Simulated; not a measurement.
# What a defect does to tunnelling through Ag/AlN/Ag, part 3 of 6

The clean Ag/AlN/Ag junction against two with a defect, one in every cell. Both electrodes are Ag fcc(001) sqrt2 x sqrt2; the barrier is AlN rock salt(001) sqrt2 x sqrt2 (non-polar). In the first transport cell, after relaxation, the nearest pair of electrode and barrier is Ag–N at 2.57 Å, along the normal, at the lower face and Ag–N at 2.57 Å, along the normal, at the upper one. The defect repeats every 4.2 Å in its plane, so the defects form a dense ordered sheet. All share a net of side 4.15 Å, which strains the lower electrode by +0.0 % and the barrier by +2.0 %, against typed lattice constants near PBE's. The first steps treat the bulk electrodes alone.

PBE DFT, plane waves, PAW files (the session's first sound run).

So far. Step 3 (Relaxing the interfaces, 32 atoms, spin none, start …): The largest force component on a free atom ends at 0.0012 eV/Å. The work functions of the outer faces are 4.13 and 4.13 eV.

### 4. Transmission over a wide range of energy, 48 atoms, inserted clean, spin none

This step: PBE DFT, plane waves, PAW files; ballistic transmission by layer matching between semi-infinite leads.

System of this step: Ag/AlN/Ag. The cell holds 48 atoms: 32 Ag, 8 N and 8 Al. Cell: a = 4.150 Å, b = 4.150 Å, c = 54.130 Å, α = 90.0°, β = 90.0°, γ = 90.0°. Regions: left electrode, 16 atoms (16 Ag); barrier, 16 atoms (8 N and 8 Al); right electrode, 16 atoms (16 Ag). Vacuum lies along c.

The relaxed core is set between ideal electrode layers (this cell holds 4 atomic planes between the electrodes; where that differs from the relaxed slab, whole periods were copied in or cut out without a new relaxation), which the solver continues as semi-infinite leads. A wide energy window on a coarse mesh (8×8) shows where the Fermi level lies against the barrier's bands; the projected density of states shows how far the metals' states reach in.

Contents of input.yaml:

```yaml
crystal:
  lattice:
    - [4.15, 0.0, 0.0]
    - [0.0, 4.15, 0.0]
    - [0.0, 0.0, 54.1300951024]
  atoms:
    - { symbol: Ag, position: [0.5, 0.0, 0.1293180806] }
    - { symbol: Ag, position: [0.0, 0.5, 0.1293180806] }
    - { symbol: Ag, position: [0.0, 0.0, 0.1676088978] }
    - { symbol: Ag, position: [0.5, 0.5, 0.1676088978] }
    - { symbol: Ag, position: [0.5, 0.0, 0.2058997151] }
    - { symbol: Ag, position: [0.0, 0.5, 0.2058997151] }
    - { symbol: Ag, position: [0.0, 0.0, 0.2441905323] }
    - { symbol: Ag, position: [0.5, 0.5, 0.2441905323] }
    - { symbol: Ag, position: [0.5, 0.0, 0.2824813496] }
    - { symbol: Ag, position: [0.0, 0.5, 0.2824813496] }
    - { symbol: Ag, position: [0.0, 0.0, 0.3207721668] }
    - { symbol: Ag, position: [0.5, 0.5, 0.3207721668] }
    - { symbol: Ag, position: [0.5, 0.0, 0.3590629841] }
    - { symbol: Ag, position: [0.0, 0.5, 0.3590629841] }
    - { symbol: Ag, position: [0.0, 0.0, 0.3966064447] }
    - { symbol: Ag, position: [0.5, 0.5, 0.3966064447] }
    - { symbol: "N", position: [0.0, 0.0, 0.4441088598] }
    - { symbol: "N", position: [0.5, 0.5, 0.4441088598] }
    - { symbol: Al, position: [0.5, 0.0, 0.4443300751] }
    - { symbol: Al, position: [0.0, 0.5, 0.4443300751] }
    - { symbol: "N", position: [0.5, 0.0, 0.48146297] }
    - { symbol: "N", position: [0.0, 0.5, 0.48146297] }
    - { symbol: Al, position: [0.0, 0.0, 0.4814576112] }
    - { symbol: Al, position: [0.5, 0.5, 0.4814576112] }
    - { symbol: "N", position: [0.0, 0.0, 0.5185370268] }
    - { symbol: "N", position: [0.5, 0.5, 0.5185370268] }
    - { symbol: Al, position: [0.5, 0.0, 0.5185423856] }
    - { symbol: Al, position: [0.0, 0.5, 0.5185423856] }
    - { symbol: "N", position: [0.5, 0.0, 0.555891127] }
    - { symbol: "N", position: [0.0, 0.5, 0.555891127] }
    - { symbol: Al, position: [0.0, 0.0, 0.5556699308] }
    - { symbol: Al, position: [0.5, 0.5, 0.5556699308] }
    - { symbol: Ag, position: [0.5, 0.0, 0.6033935542] }
    - { symbol: Ag, position: [0.0, 0.5, 0.6033935542] }
    - { symbol: Ag, position: [0.0, 0.0, 0.6409370159] }
    - { symbol: Ag, position: [0.5, 0.5, 0.6409370159] }
    - { symbol: Ag, position: [0.5, 0.0, 0.6792278332] }
    - { symbol: Ag, position: [0.0, 0.5, 0.6792278332] }
    - { symbol: Ag, position: [0.0, 0.0, 0.7175186504] }
    - { symbol: Ag, position: [0.5, 0.5, 0.7175186504] }
    - { symbol: Ag, position: [0.5, 0.0, 0.7558094677] }
    - { symbol: Ag, position: [0.0, 0.5, 0.7558094677] }
    - { symbol: Ag, position: [0.0, 0.0, 0.7941002849] }
    - { symbol: Ag, position: [0.5, 0.5, 0.7941002849] }
    - { symbol: Ag, position: [0.5, 0.0, 0.8323911022] }
    - { symbol: Ag, position: [0.0, 0.5, 0.8323911022] }
    - { symbol: Ag, position: [0.0, 0.0, 0.8706819194] }
    - { symbol: Ag, position: [0.5, 0.5, 0.8706819194] }
kpoints:
  mp_grid: { grid: [8, 8, 1] }
scf:
  occupations: { method: fermi_dirac, width: 0.1 }
  max_iter: 150
hamiltonian:
  xc: pbe
output:
  transmission:
    kmesh: [8, 8]
    e_range: [-2.1, 2.1]
    de: 0.07
    leads: [[6, 8], [40, 42]]
  dos: { projected: true, e_range: [-6, 5], de: 0.05 }
  write_potential: true
  write_density: true
  volumetric_format: npy
```

Launch:

```sh
$ dft run input.yaml --threads 8 --pin off --max-ram 40960MiB --backend cuda --events-out ev --progress --plain --runs-dir out
```

Numbers of over 12 decimals in the logs are rounded to 6 here.

The log of the run:

```text
[...]
Crystal: 48 atoms, lattice volume = 932.256 Å³
Basis set: ecut = 420 eV, 18093 PW (Γ)
Bands: 404, of which v1, the nominal top of the filled ones, is band 336 counted from 1 (335 counted from 0)
Symmetry: 32 space group operations
[...]
k-points: 15 of 64
[...]
SCF iter   1: F=—  HF=-250283.249709 eV  |F-HF|=—  |Δ(HF+E_count)|=         —  Δρ=2.47e-3  dr2=1.67e0  ethr=1.77e-3  ⟨swp⟩=6.3  Hψ=23784  notcnv=0  defer=239
[...]
SCF iter   9: F=-250283.214098 eV  HF=-250283.214098 eV  |F-HF|=5.01e-9  |Δ(HF+E_count)|=   1.02e-8  Δρ=1.13e-6  dr2=1.83e-8  ethr=1.49e-11  ⟨swp⟩=13.0  Hψ=25398  notcnv=0
SCF 1 converged in 9 iterations: F = -250283.214098 eV  dr2 = 1.83e-8
[...]
transmission: 261 of 570 steps passed
transmission: 308 of 570 steps passed
transmission: 437 of 570 steps passed
transmission: 570 of 570 steps passed
[...]
SCF converged after 9 iterations
[...]
--- Transmission ---
  basis      : 145 plane waves across, 38 finite elements along
  points     : 15, standing for a mesh of 8 x 8
  on the GPU : 15 of these points
  energies   : 61 from -2.100000 to 2.100000 eV about the Fermi level, 0.070000 eV apart; the leads are filled to 0.000000 eV, and channels, transmission and decay are at 0.000000 eV
  crystal 0  : Ag2, at the sites [6, 8], period 2.0727 Å, over 14.51 Å; its Hamiltonian steps by up to 16.3 meV
    offset         : up to 0.0000 Å between an atom of the period and one for which it stands
    channels       : 1.828125e0 a spin
    conductance    : none, the energies end too early or step too widely for 300 K: set another output.transmission.e_range or a lower de, or, where they end at an eighth of basis.ecutwfc, a higher one
    slowest decay  : 0.2705 /Å at (0.5000, 0.5000)
[...]
channels       : 1.828125e0 a spin
[...]
slowest decay  : 0.2716 /Å at (0.5000, 0.5000)
  junction   : crystal 0 to crystal 1, 13.56 to 39.18 Å
    transmission   : 3.767554e-3 a spin
[...]
```

Elapsed: 22 s, on 1 × NVIDIA GB200 with 8 threads of Arm Neoverse V2, shared host; peak memory 4.5 GiB; 2.3 min of CPU time.

The column dr2 measures how far the density is from self-consistency, as an energy; F and HF (Harris–Foulkes) agree once it is small.

Numbers from this step:

```yaml
free_energy: -250283.2141 eV
fermi_energy: 10.91 eV
level_to_which_the_leads_are_filled: 0 eV from the Fermi level
transmission_at_the_fermi_level_a_spin_zone_mean: 0.003768
channels_of_the_lower_lead: 1.828
channels_of_the_upper_lead: 1.828
potential_step_in_the_lower_lead: 16.3 meV
potential_step_in_the_upper_lead: 12.6 meV
```

One spin. Transmission, zone mean against energy, zero at the Fermi level:

| energy (eV) | transmission, zone mean |
| --- | --- |
| -2.10 | 0.105 |
| -1.96 | 0.0261 |
| -1.89 | 0.0193 |
| -1.75 | 0.0133 |
| -1.68 | 0.0115 |
| -1.54 | 0.0112 |
| -1.40 | 0.00873 |
| -1.33 | 0.00783 |
| -1.19 | 0.00646 |
| -1.05 | 0.00551 |
| -0.98 | 0.00514 |
| -0.84 | 0.00456 |
| -0.77 | 0.00433 |
| -0.63 | 0.00400 |
| -0.49 | 0.00398 |
| -0.42 | 0.00382 |
| -0.28 | 0.00365 |
| -0.14 | 0.00366 |
| -0.07 | 0.00370 |
| 0.00 | 0.00377 |
| 0.07 | 0.00386 |
| 0.14 | 0.00398 |
| 0.28 | 0.00442 |
| 0.42 | 0.00505 |
| 0.49 | 0.00549 |
| 0.63 | 0.00697 |
| 0.77 | 0.00823 |
| 0.84 | 0.00900 |
| 0.98 | 0.0152 |
| 1.05 | 0.0220 |
| 1.19 | 0.0544 |
| 1.33 | 0.0947 |
| 1.40 | 0.0995 |
| 1.54 | 0.0569 |
| 1.68 | 0.0466 |
| 1.75 | 0.0534 |
| 1.82 | 0.0572 |
| 1.89 | 0.0549 |
| 1.96 | 0.0475 |
| 2.10 | 0.0387 |

One spin. Table of open channels, zone mean, lower lead = upper lead by energy, zero at the Fermi level:

| energy (eV) | open channels, zone mean, lower lead = upper lead |
| --- | --- |
| -2.10 | 1.27 |
| -1.89 | 1.27 |
| -1.68 | 1.27 |
| -1.47 | 1.39 |
| -1.33 | 1.52 |
| -1.12 | 1.52 |
| -0.91 | 1.58 |
| -0.70 | 1.58 |
| -0.49 | 1.77 |
| -0.28 | 1.83 |
| -0.07 | 1.83 |
| 0.00 | 1.83 |
| 0.07 | 1.83 |
| 0.28 | 1.95 |
| 0.49 | 1.95 |
| 0.70 | 2.02 |
| 0.91 | 1.77 |
| 1.12 | 1.89 |
| 1.33 | 2.02 |
| 1.47 | 2.02 |
| 1.68 | 2.03 |
| 1.89 | 1.91 |
| 2.10 | 1.84 |

Transmission over k1 and k2. At 0.0000 eV from the Fermi level; zeros and values more than six decades under the largest are shown at that floor.

log10 of the mean of each cell; the least values stand at a floor. Values, 8 rows by 8 columns:
```
-1.9 -3.6 -2.5 -2.7 -3.0 -2.7 -2.5 -3.6
-5.4 -2.5 -2.1 -2.5 -3.4 -2.5 -2.1 -2.5
-6.3 -2.7 -2.5 -2.9 -2.1 -2.9 -2.5 -2.7
-3.3 -3.0 -3.4 -2.1 -1.4 -2.1 -3.4 -3.0
-6.3 -2.7 -2.5 -2.9 -2.1 -2.9 -2.5 -2.7
-5.4 -2.5 -2.1 -2.5 -3.4 -2.5 -2.1 -2.5
-1.9 -3.6 -2.5 -2.7 -3.0 -2.7 -2.5 -3.6
-7.4 -1.9 -5.4 -6.3 -3.3 -6.3 -5.4 -1.9
```
Columns: k1 (b1) from -0.5 to 0.375; rows upwards: k2 (b2) from -0.5 to 0.375.

Projected DOS an atom over height of the atomic layer and energy from the Fermi level. Layers: Ag2 Ag2 Ag2 Ag2 Ag2 Ag2 Ag2 Ag2 Al2N2 Al2N2 Al2N2 Al2N2 Ag2 Ag2 Ag2 Ag2 Ag2 Ag2 Ag2 Ag2; projections on atoms miss part of the total, and the computed bands can run out at the top of the range; a column is the mean of 2 neighbouring layers, the last of those left over.

Ten even steps from '0' (0.03 states/eV) to '9' (4.16 states/eV), each cell a mean:
```
0000000000
0000000000
0000000000
0000000000
0000000000
0000000000
0000000000
0000000000
0000000000
0000000000
0000000000
0000000000
0000000000
0000000000
0000110000
3433113343
9777117779
8877117788
9889119889
6776006776
6557007556
3775005773
```
Columns: height of the atomic layer (Å) from 8.04 to 46.1 (not evenly spaced); rows upwards: energy from the Fermi level (eV) from -6 to 5.

At the Fermi level the transmission is 0.0038, as a zone mean for one spin on this coarse mesh. At the Fermi level the layers of this cell's barrier hold from 0.023 to 0.12 states an eV and atom. In the worse lead the potential repeats within 16 meV, which the program lets pass.

### 5. Conductance on a fine mesh, 48 atoms, inserted clean, spin none

The conductance needs T(E) within ten thermal energies of the Fermi level, on steps under 1.5 kT, and a finer mesh (14×14), since the current can rest on few wavevectors.

Changes to input.yaml since step 4:

```diff
@@ -63,9 +63,5 @@
   transmission:
-    kmesh: [8, 8]
-    e_range: [-2.1, 2.1]
-    de: 0.07
+    kmesh: [14, 14]
+    e_range: [-0.26, 0.27]
+    de: 0.0375
     leads: [[6, 8], [40, 42]]
-  dos: { projected: true, e_range: [-6, 5], de: 0.05 }
-  write_potential: true
-  write_density: true
-  volumetric_format: npy
```

The log of the run:

```text
[...]
Crystal: 48 atoms, lattice volume = 932.256 Å³
Basis set: ecut = 420 eV, 18093 PW (Γ)
Bands: 404, of which v1, the nominal top of the filled ones, is band 336 counted from 1 (335 counted from 0)
Symmetry: 32 space group operations
[...]
k-points: 15 of 64
[...]
SCF iter   1: F=—  HF=-250283.249709 eV  |F-HF|=—  |Δ(HF+E_count)|=         —  Δρ=2.47e-3  dr2=1.67e0  ethr=1.77e-3  ⟨swp⟩=6.3  Hψ=23784  notcnv=0  defer=239
[...]
SCF iter   9: F=-250283.214098 eV  HF=-250283.214098 eV  |F-HF|=5.01e-9  |Δ(HF+E_count)|=   1.02e-8  Δρ=1.13e-6  dr2=1.83e-8  ethr=1.49e-11  ⟨swp⟩=13.0  Hψ=25398  notcnv=0
SCF 1 converged in 9 iterations: F = -250283.214098 eV  dr2 = 1.83e-8
[...]
transmission: 226 of 1368 steps passed
transmission: 494 of 1368 steps passed
[...]
transmission: 1368 of 1368 steps passed
SCF converged after 9 iterations
Free energy (F): -250283.214098 eV
[...]
Internal energy: -250282.853519 eV  (E = F + TS)
E sigma→0 (E₀):  -250283.033808 eV
Entropy (-TS):   -0.360579 eV (-7.512 meV/atom)
Fermi energy:    10.908633 eV
[...]
--- Transmission ---
  basis      : 145 plane waves across, 38 finite elements along
  points     : 36, standing for a mesh of 14 x 14
  on the GPU : 36 of these points
  filling    : by the input's occupations and mesh, since the crystals that have channels conduct as metals do. If one of these is a semiconductor, that mesh has misplaced its level
[...]
filled         : 8.4 meV over the level at which it is neutral
    channels       : 1.862245e0 a spin
    conductance    : 8.4031e14 S/m² at 300 K; may be off by some 0.0 % by where its bands' edges are placed, 5.8 % from the k-mesh, 0.0 % from the distance to neutral
    slowest decay  : 0.2710 /Å at (0.5000, 0.5000)
[...]
filled         : 10.8 meV over the level at which it is neutral
    channels       : 1.862245e0 a spin
[...]
slowest decay  : 0.2721 /Å at (0.5000, 0.5000)
  junction   : crystal 0 to crystal 1, 13.56 to 39.18 Å
    transmission   : 4.294000e-3 a spin
    conductance    : 1.9411e12 S/m² at 300 K (1.7061e12 on every other point, 1.9458e12 on every other energy)
    error estimate : 0.2 % from the energy spacing and 0.0 % from band edges of the leads and from resonances (wavevectors taken as independent; lower de), 36.1 % from the k-mesh, 3.1 % from the steps of its leads' Hamiltonians or their offsets (lay more layers), 0.7 % from the distance to neutral
    resistance     : 5.1398e-1 Ω µm² beyond half of each lead's own
```

The job ended after 19 s (1 × NVIDIA GB200 with 8 threads; peak memory 1.9 GiB; 2 min of CPU time).

This step gave:

- transmission at the Fermi level (a spin, zone mean): 0.004294
- channels of the lower lead: 1.862
- channels of the upper lead: 1.862
- ballistic conductance of the lower lead: 8.40e14 S/m²
- ballistic conductance of the upper lead: 8.40e14 S/m²
- junction conductance: 1.94e12 S/m²
- error estimates by source, in the log's order: 0.2, 0, 36.1, 3.1, 0.7 %
- resistance-area product beyond the leads: 0.5140 Ω um²

One spin. Transmission, zone mean against energy, zero at the Fermi level:

| energy (eV) | transmission, zone mean |
| --- | --- |
| -0.260 | 0.00402 |
| -0.223 | 0.00402 |
| -0.185 | 0.00404 |
| -0.147 | 0.00406 |
| -0.110 | 0.00409 |
| -0.072 | 0.00413 |
| -0.035 | 0.0042 |
| 0.003 | 0.00429 |
| 0.040 | 0.00443 |
| 0.077 | 0.00476 |
| 0.115 | 0.00461 |
| 0.152 | 0.00439 |
| 0.190 | 0.00415 |
| 0.228 | 0.00402 |
| 0.265 | 0.00410 |

One spin. The open channels, zone mean by energy, zero at the Fermi level:

| energy (eV) | lower lead | upper lead |
| --- | --- | --- |
| -0.260 | 1.82 | 1.82 |
| -0.223 | 1.82 | 1.82 |
| -0.185 | 1.82 | 1.82 |
| -0.147 | 1.82 | 1.82 |
| -0.110 | 1.82 | 1.82 |
| -0.072 | 1.86 | 1.86 |
| -0.035 | 1.90 | 1.90 |
| 0.003 | 1.86 | 1.86 |
| 0.040 | 1.86 | 1.86 |
| 0.077 | 1.86 | 1.86 |
| 0.115 | 1.90 | 1.90 |
| 0.152 | 1.90 | 1.90 |
| 0.190 | 1.90 | 1.90 |
| 0.228 | 1.90 | 1.82 |
| 0.265 | 1.86 | 1.86 |

Transmission over k1 and k2. At 0.0025 eV from the Fermi level.

Values in units of 1e-2, 14 rows by 14 columns:
```
3.7 0.9 0.4 0.0 0.1 0.1 0.0 0.1 0.0 0.1 0.1 0.0 0.4 0.9
0.8 0.4 0.0 0.3 0.5 0.3 0.2 0.1 0.2 0.3 0.5 0.3 0.0 0.4
0.1 0.0 0.3 0.8 0.9 0.5 0.2 0.1 0.2 0.5 0.9 0.8 0.3 0.0
0.0 0.1 0.5 0.9 0.6 0.2 0.0 0.0 0.0 0.2 0.6 0.9 0.5 0.1
0.0 0.1 0.3 0.5 0.2 0.0 0.3 0.5 0.3 0.0 0.2 0.5 0.3 0.1
0.0 0.0 0.2 0.2 0.0 0.3 1.5 2.4 1.5 0.3 0.0 0.2 0.2 0.0
0.1 0.1 0.1 0.1 0.0 0.5 2.4 3.9 2.4 0.5 0.0 0.1 0.1 0.1
0.0 0.0 0.2 0.2 0.0 0.3 1.5 2.4 1.5 0.3 0.0 0.2 0.2 0.0
0.0 0.1 0.3 0.5 0.2 0.0 0.3 0.5 0.3 0.0 0.2 0.5 0.3 0.1
0.0 0.1 0.5 0.9 0.6 0.2 0.0 0.0 0.0 0.2 0.6 0.9 0.5 0.1
0.1 0.0 0.3 0.8 0.9 0.5 0.2 0.1 0.2 0.5 0.9 0.8 0.3 0.0
0.8 0.4 0.0 0.3 0.5 0.3 0.2 0.1 0.2 0.3 0.5 0.3 0.0 0.4
3.7 0.9 0.4 0.0 0.1 0.1 0.0 0.1 0.0 0.1 0.1 0.0 0.4 0.9
0.0 3.7 0.8 0.1 0.0 0.0 0.0 0.1 0.0 0.0 0.0 0.1 0.8 3.7
```
Columns: k1 (b1) from -0.5 to 0.429; rows upwards: k2 (b2) from -0.5 to 0.429.

G = 1.9e12 S/m² (1/G = 0.515 Ω µm²). The largest error estimate is 36 %, from the mesh across the current. In the worse lead the potential repeats within 16 meV, which the program lets pass. By hand, Landauer's formula with T at one energy: G = (e²/h) ΣT / A = 3.874e-5 S × 0.00859 / 17.22 Å² = 1.9e12 S/m², with T summed over both spins. The printed value averages T over the Fermi window and is 1.0 times this.

(Continued in part 4 of 6.)

[Logs are printed without paths, hosts, clocks, repeated set-up lines and the standing remarks that a program may print on its own settings, such as how far it seeks lower states.]

[Hosts, paths, dates, database ids (printed as entryN), source tags and the programs' standing remarks are cut or masked in the printed files.]
